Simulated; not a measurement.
# Magnetoresistance across the layers: Pt(100) / 2 Fe(100) / 7 Pt(100) / 2 Fe(100) / Pt(100), part 2 of 3

Aim: conductance with parallel and antiparallel films against the spacer's thickness, first Pt(100) / 2 Fe(100) / 7 Pt(100) / 2 Fe(100) / Pt(100).

unnamed code; plane-wave DFT, PBE, PAW files, collinear spin; ballistic transport by layer matching (Landauer), zero bias; PAW set soft_1.

So far, junction conductance per cell (G₀): step 2 (parallel, 7-layer spacer) 0.514. Also lead conductance per cell (G₀): step 2 2.04.

In doubt: warnings of the run leave room for a lower electronic state (step 6), so energies may not be the lowest and differences between runs may mislead.

## (3) Antiparallel, 7-layer spacer, alignment antiparallel

The second film's moments are reversed.

Input file input.yaml:

```yaml
crystal:
  lattice:
    - [2.7731313745, 0.0, 0.0]
    - [0.0, 2.7731313745, 0.0]
    - [0.0, 0.0, 37.4999479708]
  atoms:
    - { symbol: Pt, position: [0.0, 0.0, 0.0261453696] }
    - { symbol: Pt, position: [0.5, 0.5, 0.0784361088] }
    - { symbol: Pt, position: [0.0, 0.0, 0.130726848] }
    - { symbol: Pt, position: [0.5, 0.5, 0.1830175873] }
    - { symbol: Fe, position: [0.0, 0.0, 0.2295814784], spin: 3.0 }
    - { symbol: Fe, position: [0.5, 0.5, 0.2704185216], spin: 3.0 }
    - { symbol: Pt, position: [0.0, 0.0, 0.3169824127] }
    - { symbol: Pt, position: [0.5, 0.5, 0.369273152] }
    - { symbol: Pt, position: [0.0, 0.0, 0.4215638912] }
    - { symbol: Pt, position: [0.5, 0.5, 0.4738546304] }
    - { symbol: Pt, position: [0.0, 0.0, 0.5261453696] }
    - { symbol: Pt, position: [0.5, 0.5, 0.5784361088] }
    - { symbol: Pt, position: [0.0, 0.0, 0.630726848] }
    - { symbol: Fe, position: [0.5, 0.5, 0.6772907392], spin: -3.0 }
    - { symbol: Fe, position: [0.0, 0.0, 0.7181277823], spin: -3.0 }
    - { symbol: Pt, position: [0.5, 0.5, 0.7646916735] }
    - { symbol: Pt, position: [0.0, 0.0, 0.8169824127] }
    - { symbol: Pt, position: [0.5, 0.5, 0.869273152] }
    - { symbol: Pt, position: [0.0, 0.0, 0.9215638912] }
    - { symbol: Pt, position: [0.5, 0.5, 0.9738546304] }
magnetization:
  spin_polarized: true
kpoints:
  mp_grid: { grid: [15, 15, 1] }
hamiltonian:
  xc: pbe
  pseudopotentials: { kind: paw, paw: { folder: soft_1 } }
scf:
  occupations: { method: fermi_dirac, width: 0.05 }
output:
  transmission:
    leads: [[0, 1]]
    kmesh: [22, 22]
    e_range: [-0.27, 0.27]
    de: 0.036
  write_potential: true
  write_density: true
  volumetric_format: npy
  elf: true
```

On the command line:

```bash
> dft run input.yaml --threads 8 --pin off --max-ram 15360MiB --backend cpu --events-out ev --progress --plain --runs-dir out
```

Numbers of over 12 decimals in the logs are rounded to 6 here.

The log of the run:

```text
[...]
Crystal: 20 atoms, lattice volume = 288.384 Å³
Basis set: ecut = 420 eV, 5729 PW (Γ)
Bands: 219, of which v1, the nominal top of the filled ones, is band 176 counted from 1 (175 counted from 0)
Symmetry: 8 space group operations
[...]
k-points: 36 of 225
[...]
Starting moments: Σ|m| = 12 μB on 4 of 20 sites
Starting magnetic order: antiferromagnet; an inversion exchanges its spin sublattices: spin-degenerate at every k-point
[...]
SCF iter   1: F=—  HF=-218321.846534 eV  |F-HF|=—  |Δ(HF+E_count)|=         —  Δρ=6.03e-2 (↑6.03e-2 ↓6.03e-2)  dr2=3.04e2  dr2_m=1.53e0  M=0.000 μB ∫|m|=9.495 μB  β_m=0.30  ethr=3.10e-3  ⟨swp⟩=4.7  Hψ=47725  notcnv=0  defer=870
[...]
SCF iter  20: F=-218317.841549 eV  HF=-218317.841549 eV  |F-HF|=8.71e-8  |Δ(HF+E_count)|=   4.66e-9  Δρ=1.78e-6 (↑1.78e-6 ↓1.57e-6)  dr2=8.89e-8  dr2_m=1.76e-9  M=-0.000 μB ∫|m|=13.269 μB  ethr=2.43e-11  ⟨swp⟩=8.3  Hψ=57796  notcnv=0
SCF 1 converged in 20 iterations: F = -218317.841549 eV  dr2 = 8.89e-8
[...]
transmission: 1068 of 10608 steps passed
transmission: 2129 of 10608 steps passed
[...]
transmission: 10608 of 10608 steps passed
SCF converged after 20 iterations
Magnetization: -0.0000 μB (176.0000 up, 176.0000 down)
Absolute magnetization: 13.2763 μB (∫|ρ↑−ρ↓|, with the PAW one-centre terms)
[...]
Per-site moments (μB) at R_I (Å): [(-0.013407, 1.143917), (0.00914931, 1.143917), (0.059162, 1.143917), (0.312838, 1.083089), (2.807061, 1.026311), (2.806127, 1.026311), (0.309375, 1.083089), (0.055399, 1.143917), (0.010523, 1.143917), (2.8781496434627108e-8, 1.143917), (-0.010523, 1.143917), (-0.055399, 1.143917), (-0.309375, 1.083089), (-2.806124, 1.026311), (-2.807064, 1.026311), (-0.312837, 1.083089), (-0.059161, 1.143917), (-0.00914935, 1.143917), (0.013407, 1.143917), (-1.738331085138667e-8, 1.143917)]
Free energy (F): -218317.841549 eV
[...]
Internal energy: -218317.595526 eV  (E = F + TS)
E sigma→0 (E₀):  -218317.718538 eV
Entropy (-TS):   -0.246023 eV (-12.301 meV/atom)
Fermi energy:    22.563443 eV
[...]
--- Band table (eV; the first three rows and the last of 72) ---
  k-point 0 ↑: bands = [... 172 lower, 21.9940, 22.0992, 22.0992, 22.1500, 22.1892, 22.2977, 22.4034, 22.4176, ... 39 higher]
  k-point 1 ↑: bands = [... 172 lower, 21.8801, 22.0393, 22.0570, 22.0722, 22.1812, 22.2237, 22.2301, 22.3503, ... 39 higher]
  k-point 2 ↑: bands = [... 172 lower, 21.8312, 21.9203, 21.9732, 22.0422, 22.2039, 22.2044, 22.3028, 22.3894, ... 39 higher]
  k-point 35 ↓: bands = [... 172 lower, 23.0420, 23.0500, 23.4544, 23.7669, 23.7951, 24.1902, 24.2134, 24.3253, ... 39 higher]
--- Transmission ---
  basis      : 69 plane waves across, 68 finite elements along
  points     : 78, standing for a mesh of 22 x 22
[...]
filled         : 15.5 meV over the level at which it is neutral
    channels       : 1.969008e0 up, 1.969008e0 down
[...]
slowest decay  : 0.0266 /Å at (0.4545, 0.4091)
  junction   : crystal 0 to crystal 0, -0.70 to 34.84 Å
    transmission   : 3.588327e-1 up, 3.583603e-1 down
[...]
resistance     : 2.2508e-3 Ω µm² beyond half of each lead's own
```

It took 7 min on 8 threads of Intel Xeon at 2.70GHz, shared host; peak memory 4.7 GiB; 43 min of CPU time.

Numbers from this step:

```
free energy                                                                : -218317.8415 eV
energy at zero smearing                                                    : -218317.7185 eV
Fermi energy                                                               : 22.56 eV
absolute magnetization                                                     : 13.28 μB
step of the lead's potential                                               : 9.2 meV
ballistic conductance of the lead                                          : 2.07e15 S/m²
estimated errors of the lead's conductance                                 : 0, 7.5, 3.1 % (band edges, k-mesh, distance from neutral)
lead conductance per cell                                                  : 2.055 G₀
conductance of the junction                                                : 3.66e14 S/m²
junction conductance per cell                                              : 0.3630 G₀
estimated errors of the junction's conductance                             : 0.5, 0.8, 9.4, 11.1, 1.1 % (energy step, band edges, k-mesh, leads' steps, distance from neutral)
area resistance that the stack adds (contact term taken off, spin by spin) : 2.251 fΩ m²
```

Per spin. Transmission, zone mean against energy, zero at the Fermi level:

```tsv
energy (eV)	T up	T down
-0.270	0.447	0.447
-0.234	0.402	0.403
-0.198	0.428	0.427
-0.162	0.429	0.430
-0.126	0.398	0.399
-0.090	0.412	0.413
-0.054	0.386	0.398
-0.018	0.343	0.344
0.018	0.359	0.358
0.054	0.352	0.352
0.090	0.395	0.394
0.126	0.402	0.404
0.162	0.401	0.403
0.198	0.357	0.354
0.234	0.375	0.375
0.270	0.360	0.360
```

Transmission over k1 and k2. At -0.0180 eV from the Fermi level (the log's summary may quote the solved energy on the other side of it), spin up.

Values, 12 rows by 16 columns, each cell a mean:
```
0.176 0.201 0.118 0.056 0.041 0.009 0.001 0.180 0.113 0.113 0.002 0.016 0.049 0.063 0.156 0.188
0.069 0.088 0.237 0.436 0.519 0.795 0.544 0.153 0.155 0.171 0.714 0.712 0.516 0.380 0.169 0.107
0.075 0.054 0.422 0.662 0.871 0.932 0.708 0.479 0.437 0.480 0.826 0.938 0.823 0.600 0.297 0.045
0.054 0.013 0.672 0.866 0.945 0.732 0.485 0.497 0.406 0.457 0.550 0.814 0.958 0.822 0.454 0.013
0.019 0.026 0.329 0.611 0.653 0.427 0.148 0.185 0.126 0.146 0.203 0.532 0.639 0.563 0.218 0.019
0.041 0.161 0.156 0.284 0.505 0.435 0.168 0.190 0.232 0.144 0.239 0.481 0.513 0.180 0.182 0.117
0.044 0.152 0.118 0.347 0.595 0.421 0.207 0.076 0.185 0.069 0.289 0.509 0.528 0.266 0.144 0.103
0.013 0.003 0.699 0.865 0.844 0.581 0.294 0.386 0.267 0.310 0.370 0.673 0.881 0.842 0.468 0.005
0.097 0.037 0.490 0.778 0.951 0.898 0.653 0.580 0.465 0.560 0.731 0.943 0.931 0.700 0.336 0.028
0.076 0.060 0.337 0.542 0.700 0.875 0.681 0.263 0.258 0.307 0.826 0.832 0.658 0.496 0.231 0.072
0.047 0.190 0.139 0.189 0.214 0.336 0.190 0.204 0.155 0.134 0.278 0.296 0.231 0.153 0.180 0.143
0.273 0.146 0.070 0.074 0.089 0.022 0.011 0.058 0.040 0.040 0.011 0.054 0.060 0.093 0.045 0.234
```
Columns: k1 (b1) from -0.5 to 0.455; rows upwards: k2 (b2) from -0.5 to 0.455.

Transmission over k1 and k2. At -0.0180 eV from the Fermi level (the log's summary may quote the solved energy on the other side of it), spin down.

Values, 12 rows by 16 columns, each cell a mean:
```
0.175 0.198 0.115 0.057 0.052 0.010 0.001 0.196 0.118 0.123 0.002 0.022 0.056 0.063 0.153 0.184
0.066 0.086 0.238 0.436 0.522 0.795 0.544 0.157 0.156 0.174 0.714 0.714 0.517 0.380 0.169 0.105
0.074 0.060 0.425 0.662 0.871 0.931 0.708 0.478 0.435 0.479 0.826 0.938 0.822 0.600 0.302 0.048
0.053 0.018 0.674 0.866 0.945 0.732 0.485 0.497 0.406 0.457 0.550 0.814 0.958 0.822 0.458 0.015
0.019 0.028 0.330 0.611 0.653 0.427 0.148 0.185 0.126 0.146 0.203 0.533 0.640 0.564 0.219 0.021
0.043 0.170 0.160 0.283 0.504 0.435 0.168 0.189 0.231 0.144 0.239 0.481 0.511 0.180 0.187 0.126
0.048 0.164 0.124 0.346 0.595 0.421 0.207 0.076 0.184 0.069 0.289 0.510 0.528 0.266 0.151 0.115
0.013 0.003 0.699 0.865 0.844 0.581 0.294 0.386 0.267 0.310 0.370 0.673 0.881 0.842 0.468 0.005
0.096 0.049 0.494 0.778 0.951 0.898 0.653 0.580 0.464 0.561 0.731 0.943 0.931 0.700 0.346 0.034
0.073 0.060 0.338 0.542 0.700 0.875 0.681 0.263 0.257 0.308 0.826 0.832 0.658 0.496 0.232 0.071
0.047 0.186 0.138 0.190 0.228 0.338 0.190 0.215 0.159 0.141 0.278 0.303 0.239 0.154 0.177 0.139
0.272 0.145 0.068 0.072 0.089 0.022 0.011 0.066 0.042 0.045 0.011 0.054 0.059 0.090 0.044 0.232
```
Columns: k1 (b1) from -0.5 to 0.455; rows upwards: k2 (b2) from -0.5 to 0.455.

Spin density in the ca plane at fractional y = 0.000, with atoms of Pt and Fe within 0.2 Å of it.

Values in e/Å³, 5 rows by 16 columns, each cell a mean:
```
 0.0  0.0  0.0  0.0  0.0  0.0  0.0 -0.1  0.0 -0.1 -2.0 -0.2  0.0  0.0  0.0  0.0
 0.0  0.0  0.0  0.0  0.0  0.0  0.0  0.0  0.0  0.0 -0.1  0.0  0.0  0.0  0.0  0.0
 0.0  0.0  0.0  0.0  0.0  0.0  0.0  0.0  0.0  0.0  0.0  0.0  0.0  0.0  0.0  0.0
 0.0  0.0  0.0  0.0  0.0  0.0  0.0 -0.1  0.0  0.0 -0.4 -0.1  0.0  0.0  0.0  0.0
 0.0  0.0  0.0  0.0  0.0  0.0 -0.1 -0.1  0.0 -0.1 -3.2 -0.4  0.0  0.0  0.0  0.0
```
Columns run along c (16.0 Å, from fractional 0.44 to 0.87 of the cell), rows up along a (2.8 Å). Atoms in or near the plane, at fractional coordinates: Pt at (0.53, 0.00), Pt at (0.63, 0.00), Fe at (0.72, 0.00), Pt at (0.82, 0.00).

Electrostatic potential energy in the ca plane at fractional y = 0.000, with atoms of Pt and Fe within 0.2 Å of it. With pseudopotentials it is smooth inside the atoms' cores, unlike the true potential.

Ten even steps from '0' (-48 eV) to '9' (25 eV), each cell a mean:
```
38999984000499999720016999841137999972001699
69999997323799999852248999964469999986224899
89999999777999999987789999998899999998778999
99999999999999999999999999999999999999999999
99999999889999999998899999999999999999889999
79999998545899999974468999986679999997446899
48999995101599999830027999852248999984002799
27999983000489999720015999731137999972001599
```
Columns run along c (16.0 Å, from fractional 0.44 to 0.87 of the cell; values clipped at the 3rd and 97th percentile), rows up along a (2.8 Å). Atoms in or near the plane, at fractional coordinates: Pt at (0.53, 0.00), Pt at (0.63, 0.00), Fe at (0.72, 0.00), Pt at (0.82, 0.00).

ELF in the ca plane at fractional y = 0.000, with atoms of Pt and Fe within 0.2 Å of it. It is the smooth field of the valence electrons, not physical close to the nuclei.

Values, 5 rows by 16 columns, each cell a mean:
```
0.47 0.51 0.21 0.20 0.49 0.50 0.21 0.18 0.50 0.27 0.29 0.49 0.50 0.20 0.21 0.50
0.29 0.31 0.24 0.24 0.30 0.31 0.25 0.27 0.18 0.31 0.29 0.33 0.30 0.25 0.24 0.31
0.25 0.26 0.26 0.26 0.26 0.26 0.26 0.30 0.22 0.40 0.27 0.30 0.26 0.27 0.26 0.26
0.35 0.39 0.23 0.23 0.36 0.37 0.23 0.24 0.24 0.27 0.30 0.38 0.37 0.23 0.23 0.38
0.51 0.55 0.21 0.19 0.53 0.53 0.21 0.16 0.64 0.30 0.28 0.52 0.53 0.20 0.20 0.54
```
Columns run along c (16.0 Å, from fractional 0.00 to 0.43 of the cell), rows up along a (2.8 Å). Atoms in or near the plane, at fractional coordinates: Pt at (0.03, 0.00), Pt at (0.13, 0.00), Fe at (0.23, 0.00), Pt at (0.32, 0.00), Pt at (0.42, 0.00).

The conductance of the junction is 3.7e14 S/m², 29 % under the 5.2e14 S/m² of the last finished run.

## (4) Magnetoresistance, 7-layer spacer

This step: plane-wave DFT, PBE, PAW files, collinear spin; ballistic transport by layer matching (Landauer), zero bias; (parallel - antiparallel) / antiparallel conductance; PAW set soft_1.

This step gave:

```
parallel          : 5.18e14
antiparallel      : 3.66e14
magnetoresistance : 41.56 %
```

Parallel films pass 0.518 and antiparallel ones 0.366×10¹⁵ S/m², a magnetoresistance of 42 %: one spin passes both films easily only when they are parallel.

## (5) Coupling energy, 7-layer spacer

This step: plane-wave DFT, PBE, PAW files, collinear spin; ballistic transport by layer matching (Landauer), zero bias; (E parallel - E antiparallel) / 2A, printed in mJ/m^2; PAW set soft_1.

This step gave:

- E parallel less E antiparallel: 0.008765 eV
- coupling of the two films: 9.131 mJ/m²

The antiparallel state lies lower, by 8.8 meV per cell.

## (6) Parallel, 8-layer spacer, spacer layers 8

The spacer grows to 8 layers, parallel moments first.

This step: plane-wave DFT, PBE, PAW files, collinear spin; ballistic transport by layer matching (Landauer), zero bias; PAW set soft_1.

System of this step: Pt(100) / 2 Fe(100) / 8 Pt(100) / 2 Fe(100) / Pt(100). The cell holds 20 atoms: 16 Pt and 4 Fe. Cell: a = 2.773 Å, b = 2.773 Å, c = 37.500 Å, α = 90.0°, β = 90.0°, γ = 90.0°. It derives from Pt and Fe. Regions: lead, 8 atoms (8 Pt); films, 12 atoms (4 Fe and 8 Pt). The structure is stacked along c, and the current runs across the ab planes.

input.yaml: that of step 3 with these lines changed.

```diff
@@ -19,5 +19,5 @@
     - { symbol: Pt, position: [0.0, 0.0, 0.630726848] }
-    - { symbol: Fe, position: [0.5, 0.5, 0.6772907392], spin: -3.0 }
-    - { symbol: Fe, position: [0.0, 0.0, 0.7181277823], spin: -3.0 }
-    - { symbol: Pt, position: [0.5, 0.5, 0.7646916735] }
+    - { symbol: Pt, position: [0.5, 0.5, 0.6830175873] }
+    - { symbol: Fe, position: [0.0, 0.0, 0.7295814784], spin: 3.0 }
+    - { symbol: Fe, position: [0.5, 0.5, 0.7704185216], spin: 3.0 }
     - { symbol: Pt, position: [0.0, 0.0, 0.8169824127] }
@@ -44,2 +44 @@
   volumetric_format: npy
-  elf: true
```

The log of the run:

```text
[...]
Crystal: 20 atoms, lattice volume = 288.384 Å³
Basis set: ecut = 420 eV, 5729 PW (Γ)
Bands: 219, of which v1, the nominal top of the filled ones, is band 176 counted from 1 (175 counted from 0)
Symmetry: 32 space group operations
[...]
k-points: 36 of 225
[...]
Starting moments: Σ|m| = 12 μB on 4 of 20 sites
[...]
points     : 78, standing for a mesh of 22 x 22
[...]
filled         : 19.9 meV over the level at which it is neutral
    channels       : 1.935950e0 up, 1.969008e0 down
[...]
slowest decay  : 0.0032 /Å at (0.4545, 0.0909)
  junction   : crystal 0 to crystal 0, 0.70 to 36.24 Å
    transmission   : 6.723415e-1 up, 3.365217e-1 down
[...]
resistance     : 1.3780e-3 Ω µm² beyond half of each lead's own
[key lines of the parts left out:]
SCF converged after 18 iterations
Magnetization: 12.8501 μB (182.4251 up, 169.5749 down)
Free energy (F): -218317.839483 eV
Fermi energy:    22.566578 eV
```

Elapsed: 4.5 min, on 8 threads; peak memory 4.5 GiB.

Numbers from this step:

```yaml
free_energy: -218317.8395 eV
energy_at_zero_smearing: -218317.7164 eV
fermi_energy: 22.57 eV
magnetization: 12.85 μB
absolute_magnetization: 13.36 μB
step_of_the_lead_s_potential: 21.5 meV
ballistic_conductance_of_the_lead: 2.05e15 S/m²
estimated_errors_of_the_lead_s_conductance: 0, 7.6, 4 % (band edges, k-mesh, distance from neutral)
lead_conductance_per_cell: 2.036 G₀
conductance_of_the_junction: 5.18e14 S/m²
junction_conductance_per_cell: 0.5139 G₀
estimated_errors_of_the_junction_s_conductance: 0.1, 0.3, 9.1, 37.1, 0 % (energy step, band edges, k-mesh, leads' steps, distance from neutral)
area_resistance_that_the_stack_adds_contact_term_taken_off_spin_by_spin: 1.378 fΩ m²
```

Per spin. Table of transmission, zone mean by energy, zero at the Fermi level:

```tsv
energy (eV)	T up	T down
-0.270	0.829	0.409
-0.234	0.856	0.376
-0.198	0.915	0.413
-0.162	0.890	0.398
-0.126	0.807	0.347
-0.090	0.713	0.296
-0.054	0.698	0.318
-0.018	0.657	0.351
0.018	0.672	0.337
0.054	0.676	0.382
0.090	0.640	0.378
0.126	0.645	0.436
0.162	0.653	0.362
0.198	0.625	0.341
0.234	0.662	0.352
0.270	0.718	0.382
```

The conductance of the junction is 5.2e14 S/m², 42 % over the 3.7e14 S/m² of the last finished run.

## (7) Antiparallel, 8-layer spacer, spacer layers 8, alignment antiparallel

The second film's moments are reversed.

input.yaml: that of step 6 with these lines changed.

```diff
@@ -20,4 +20,4 @@
     - { symbol: Pt, position: [0.5, 0.5, 0.6830175873] }
-    - { symbol: Fe, position: [0.0, 0.0, 0.7295814784], spin: 3.0 }
-    - { symbol: Fe, position: [0.5, 0.5, 0.7704185216], spin: 3.0 }
+    - { symbol: Fe, position: [0.0, 0.0, 0.7295814784], spin: -3.0 }
+    - { symbol: Fe, position: [0.5, 0.5, 0.7704185216], spin: -3.0 }
     - { symbol: Pt, position: [0.0, 0.0, 0.8169824127] }
```

The log of the run:

```text
[...]
Crystal: 20 atoms, lattice volume = 288.384 Å³
Basis set: ecut = 420 eV, 5729 PW (Γ)
Bands: 219, of which v1, the nominal top of the filled ones, is band 176 counted from 1 (175 counted from 0)
Symmetry: 16 space group operations
[...]
k-points: 36 of 225
[...]
Starting moments: Σ|m| = 12 μB on 4 of 20 sites
[...]
points     : 78, standing for a mesh of 22 x 22
[...]
filled         : 16.3 meV over the level at which it is neutral
    channels       : 1.969008e0 up, 1.969008e0 down
[...]
slowest decay  : 0.0264 /Å at (0.4545, 0.4091)
  junction   : crystal 0 to crystal 0, 0.70 to 36.24 Å
    transmission   : 3.584398e-1 up, 3.582933e-1 down
[...]
resistance     : 2.2029e-3 Ω µm² beyond half of each lead's own
[key lines of the parts left out:]
SCF converged after 18 iterations
Magnetization: 0.0000 μB (176.0000 up, 176.0000 down)
Free energy (F): -218317.846421 eV
Fermi energy:    22.563058 eV
```

Run time: 3.9 min. Hardware: 8 threads; peak memory 4.3 GiB.

This step gave:

- free energy: -218317.8464 eV
- energy at zero smearing: -218317.7256 eV
- Fermi energy: 22.56 eV
- absolute magnetization: 13.29 μB
- step of the lead's potential: 19.8 meV
- ballistic conductance of the lead: 2.07e15 S/m²
- estimated errors of the lead's conductance: 0, 7.5, 3.3 % (band edges, k-mesh, distance from neutral)
- lead conductance per cell: 2.051 G₀
- conductance of the junction: 3.72e14 S/m²
- junction conductance per cell: 0.3694 G₀
- estimated errors of the junction's conductance: 2, 1.3, 9.6, 23.2, 1 % (energy step, band edges, k-mesh, leads' steps, distance from neutral)
- area resistance that the stack adds (contact term taken off, spin by spin): 2.203 fΩ m²

Per spin. Transmission, zone mean against energy, zero at the Fermi level:

```tsv
energy (eV)	T up	T down
-0.270	0.447	0.447
-0.234	0.441	0.440
-0.198	0.456	0.456
-0.162	0.453	0.453
-0.126	0.385	0.385
-0.090	0.400	0.400
-0.054	0.386	0.406
-0.018	0.364	0.364
0.018	0.358	0.358
0.054	0.366	0.366
0.090	0.387	0.387
0.126	0.383	0.383
0.162	0.354	0.354
0.198	0.375	0.373
0.234	0.374	0.374
0.270	0.361	0.361
```

The conductance of the junction is 3.7e14 S/m², 28 % under the 5.2e14 S/m² of the last finished run.

## (8) Magnetoresistance, 8-layer spacer

This step: plane-wave DFT, PBE, PAW files, collinear spin; ballistic transport by layer matching (Landauer), zero bias; (parallel - antiparallel) / antiparallel conductance; PAW set soft_1.

Numbers from this step:

```yaml
antiparallel: 3.72e14
magnetoresistance: 39.12 %
```

Parallel films pass 0.518 and antiparallel ones 0.372×10¹⁵ S/m², a magnetoresistance of 39 %: one spin passes both films easily only when they are parallel.

## (9) Coupling energy, 8-layer spacer

This step: plane-wave DFT, PBE, PAW files, collinear spin; ballistic transport by layer matching (Landauer), zero bias; (E parallel - E antiparallel) / 2A, printed in mJ/m^2; PAW set soft_1.

This step gave:

- E parallel less E antiparallel: 0.009184 eV
- coupling of the two films: 9.567 mJ/m²

The antiparallel state lies lower, by 9.2 meV per cell.

(Part 2 of 3 ends here.)

[Logs are printed without paths, hosts, clocks, repeated set-up lines and the standing remarks that a program may print on its own settings, such as how far it seeks lower states.]

[Hosts, paths, dates, database ids (printed as entryN), source tags and the programs' standing remarks are cut or masked in the printed files.]
